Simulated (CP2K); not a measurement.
# NEXAFS of p-benzoquinone from linear-response TDDFT, part 2 of 2

Where do the core excitations of p-benzoquinone lie (O K edge), and which settings decide that?

CP2K 2026.2; core excitations of p-benzoquinone by linear-response TDDFT with core-valence separation.

So far. Step 4 (GW2X correction, O K edge): Against PBEh(45%) in aug-cc-pVDZ, the leading line moves by +4.40 eV, to 529.74 eV. Step 5 (Another functional, O K edge): Against PBEh(45%) in aug-cc-pVDZ, the leading line moves by -7.92 eV, to 517.42 eV; the strength of O1's goes from 0.0415 to 0.0314. The next line of O1 over the strength cut lies 4.45 eV higher, against 6.06.

**6. Another basis, O K edge**

Level of this step: core excitations by linear-response TDDFT with core-valence separation, all-electron GAPW, PBEh(45%) (CP2K).

Changed: basis from aug-cc-pVDZ to pc-1.

File run.inp:

```
&GLOBAL
  PROJECT mol
  RUN_TYPE ENERGY
  PRINT_LEVEL LOW
  PREFERRED_DIAG_LIBRARY SCALAPACK
&END GLOBAL
&FORCE_EVAL
  &DFT
    BASIS_SET_FILE_NAME EMSL_BASIS_SETS
    POTENTIAL_FILE_NAME POTENTIAL
    AUTO_BASIS RI_XAS MEDIUM
    CHARGE 0
    &MGRID
      CUTOFF 300
      REL_CUTOFF 50
      NGRIDS 5
    &END MGRID
    &QS
      METHOD GAPW
    &END QS
    &POISSON
      PERIODIC NONE
      PSOLVER WAVELET
    &END POISSON
    &SCF
      SCF_GUESS ATOMIC
      EPS_SCF 1.0E-07
      MAX_SCF 60
    &END SCF
    &XC
      &XC_FUNCTIONAL
        &HYB_GGA_XC_PBEH
          _BETA 0.45
        &END HYB_GGA_XC_PBEH
      &END XC_FUNCTIONAL
      &HF
        FRACTION 0.45
        &MEMORY
          MAX_MEMORY 6000
        &END MEMORY
      &END HF
    &END XC
    &XAS_TDP
      &DONOR_STATES
        DEFINE_EXCITED BY_INDEX
        ATOM_LIST 1
        STATE_TYPES 1s
        N_SEARCH 8
        LOCALIZE
      &END DONOR_STATES
      TAMM_DANCOFF T
      N_EXCITED 30
      GRID O 150 200
      &KERNEL
        RI_REGION 3
        &XC_FUNCTIONAL
          &HYB_GGA_XC_PBEH
            _BETA 0.45
          &END HYB_GGA_XC_PBEH
        &END XC_FUNCTIONAL
        &EXACT_EXCHANGE
          FRACTION 0.45
        &END EXACT_EXCHANGE
      &END KERNEL
    &END XAS_TDP
    &LOCALIZE
    &END LOCALIZE
  &END DFT
  &SUBSYS
    &CELL
      ABC 14 14 14
      PERIODIC NONE
    &END CELL
    &TOPOLOGY
      &CENTER_COORDINATES
      &END CENTER_COORDINATES
    &END TOPOLOGY
    &COORD
      O     2.622633    0.540618   -0.000964
      C     1.411303    0.287718   -0.007591
      C     0.406344    1.374532    0.042989
      C    -0.914267    1.106786    0.059883
      C    -1.411303   -0.287718    0.007591
      O    -2.622633   -0.540618    0.000964
      C    -0.406344   -1.374532   -0.042989
      C     0.914267   -1.106786   -0.059883
      H     0.805064    2.389153    0.071655
      H    -1.673432    1.888555    0.104755
      H    -0.805064   -2.389153   -0.071655
      H     1.673432   -1.888555   -0.104755
    &END COORD
    &KIND O
      BASIS_SET pc-1
      POTENTIAL ALL
    &END KIND
    &KIND C
      BASIS_SET pc-1
      POTENTIAL ALL
    &END KIND
    &KIND H
      BASIS_SET pc-1
      POTENTIAL ALL
    &END KIND
  &END SUBSYS
&END FORCE_EVAL
```

The run is started by

```bash
$ OMP_NUM_THREADS=4 cp2k.psmp -i run.inp -o run.out
```

Numbers of over 12 decimals in the logs are rounded to 6 here.

What it wrote:

```text
 [... SCF ...]
 Total energy:                                              -380.948764
 [...]
  # Start of calculations for donor state of type 1s for atom   1 of kind O
    The following localized MO(s) have been associated with the donor state(s)
    based on the overlap with the components of a minimal STO basis:
                                             Spin   MO index     overlap(sum)
                                                1          1          0.99847
    The next best overlap for spin 1 is 0.00000 for MO with index    1
    Mulliken population analysis retricted to the associated MO(s) yields:
                                                  Spin  MO index     charge
                                                     1         1      0.999
    Calculations done:
    First singlet XAS excitation energy (eV):                524.548296
  !===========================================================================!
  !     End of TDDFPT driven X-rays absorption spectroscopy calculations      !
  !===========================================================================!
 ENERGY| Total FORCE_EVAL ( QS ) energy [hartree]           -380.948764
```

It took 41 s on 4 threads of Arm Neoverse V1, shared host; peak memory 1.8 GiB.

Against PBEh(45%) in aug-cc-pVDZ, the leading line moves by -0.79 eV, to 524.55 eV; the strength of O1's goes from 0.0415 to 0.0436. The next line of O1 over the strength cut lies 6.21 eV higher, against 6.06.

```tsv
atom	energy (eV)	states	strength, one atom
O1 (bonded to C), 2 alike	524.55	1	0.0436
	530.76	1	0.0054
	533.05	1	0.0042
	534.29	1	0.0042
```

**7. Scalar relativity, O K edge**

Changed: relativity from none to ZORA.

File run.inp:

```
&GLOBAL
  PROJECT mol
  RUN_TYPE ENERGY
  PRINT_LEVEL LOW
  PREFERRED_DIAG_LIBRARY SCALAPACK
&END GLOBAL
&FORCE_EVAL
  &DFT
    BASIS_SET_FILE_NAME EMSL_BASIS_SETS
    POTENTIAL_FILE_NAME POTENTIAL
    AUTO_BASIS RI_XAS MEDIUM
    CHARGE 0
    &MGRID
      CUTOFF 300
      REL_CUTOFF 50
      NGRIDS 5
    &END MGRID
    &QS
      METHOD GAPW
    &END QS
    &POISSON
      PERIODIC NONE
      PSOLVER WAVELET
    &END POISSON
    &SCF
      SCF_GUESS ATOMIC
      EPS_SCF 1.0E-07
      MAX_SCF 60
    &END SCF
    &RELATIVISTIC
      METHOD ZORA
      ZORA_TYPE MP
      TRANSFORMATION ATOM
    &END RELATIVISTIC
    &XC
      &XC_FUNCTIONAL
        &HYB_GGA_XC_PBEH
          _BETA 0.45
        &END HYB_GGA_XC_PBEH
      &END XC_FUNCTIONAL
      &HF
        FRACTION 0.45
        &MEMORY
          MAX_MEMORY 6000
        &END MEMORY
      &END HF
    &END XC
    &XAS_TDP
      &DONOR_STATES
        DEFINE_EXCITED BY_INDEX
        ATOM_LIST 1
        STATE_TYPES 1s
        N_SEARCH 8
        LOCALIZE
      &END DONOR_STATES
      TAMM_DANCOFF T
      N_EXCITED 30
      GRID O 150 200
      &KERNEL
        RI_REGION 3
        &XC_FUNCTIONAL
          &HYB_GGA_XC_PBEH
            _BETA 0.45
          &END HYB_GGA_XC_PBEH
        &END XC_FUNCTIONAL
        &EXACT_EXCHANGE
          FRACTION 0.45
        &END EXACT_EXCHANGE
      &END KERNEL
    &END XAS_TDP
    &LOCALIZE
    &END LOCALIZE
  &END DFT
  &SUBSYS
    &CELL
      ABC 14 14 14
      PERIODIC NONE
    &END CELL
    &TOPOLOGY
      &CENTER_COORDINATES
      &END CENTER_COORDINATES
    &END TOPOLOGY
    &COORD
      O     2.622633    0.540618   -0.000964
      C     1.411303    0.287718   -0.007591
      C     0.406344    1.374532    0.042989
      C    -0.914267    1.106786    0.059883
      C    -1.411303   -0.287718    0.007591
      O    -2.622633   -0.540618    0.000964
      C    -0.406344   -1.374532   -0.042989
      C     0.914267   -1.106786   -0.059883
      H     0.805064    2.389153    0.071655
      H    -1.673432    1.888555    0.104755
      H    -0.805064   -2.389153   -0.071655
      H     1.673432   -1.888555   -0.104755
    &END COORD
    &KIND O
      BASIS_SET aug-cc-pVDZ
      POTENTIAL ALL
    &END KIND
    &KIND C
      BASIS_SET aug-cc-pVDZ
      POTENTIAL ALL
    &END KIND
    &KIND H
      BASIS_SET aug-cc-pVDZ
      POTENTIAL ALL
    &END KIND
  &END SUBSYS
&END FORCE_EVAL
```

What it wrote:

```text
 [... SCF ...]
 Total energy:                                              -381.352670
 [...]
  # Start of calculations for donor state of type 1s for atom   1 of kind O
    The following localized MO(s) have been associated with the donor state(s)
    based on the overlap with the components of a minimal STO basis:
                                             Spin   MO index     overlap(sum)
                                                1          1          0.99287
    The next best overlap for spin 1 is 0.00000 for MO with index    1
    Mulliken population analysis retricted to the associated MO(s) yields:
                                                  Spin  MO index     charge
                                                     1         1      0.993
    Calculations done:
    First singlet XAS excitation energy (eV):                526.289204
  !===========================================================================!
  !     End of TDDFPT driven X-rays absorption spectroscopy calculations      !
  !===========================================================================!
 ENERGY| Total FORCE_EVAL ( QS ) energy [hartree]           -381.352670
```

It took 71 s on 4 threads; peak memory 2.9 GiB; 3.4 min of CPU time.

Against PBEh(45%) in aug-cc-pVDZ, the leading line moves by +0.95 eV, to 526.29 eV.

**8. The O K edge level by level**

```tsv
level	exact exchange (%)	O1 (eV)
PBE0	25	517.42
PBEh(45%)	45	525.34
PBEh(45%) + GW2X	45	529.74
```

Leading lines.

**9. Outcome**

```yaml
o_1s_ionisation_energy_pbeh_45_gw2x: O1 538.08 eV
o_k_edge_leading_lines_pbeh_45_gw2x: O1 529.74 eV
```

**Reading.** ZORA raises the O K line by 0.95 eV in this basis. At the O K edge the leading line of O1 moves from 517.4 eV (PBE0) to 525.3 eV (PBEh(45%)); with GW2X it lies at 529.7 eV (PBEh(45%)). Lines are vertical, at one geometry, with no vibrational structure. GW2X ionisation energies and lines can be off by 1 to 2 eV either way, and a good line position may hide errors that cancel. These values hold no scalar relativity, about 0.4 eV for O 1s. Rydberg lines, and the discretised continuum above threshold, depend on the basis and the box.

[Banner, clock and machine lines of the logs are left out without a mark of their own.]

[Logs are printed without paths, hosts, clocks, repeated set-up lines and the standing remarks that a program may print on its own settings, such as how far it seeks lower states.]

[Hosts, paths, dates, database ids (printed as entryN), source tags and the programs' standing remarks are cut or masked in the printed files.]
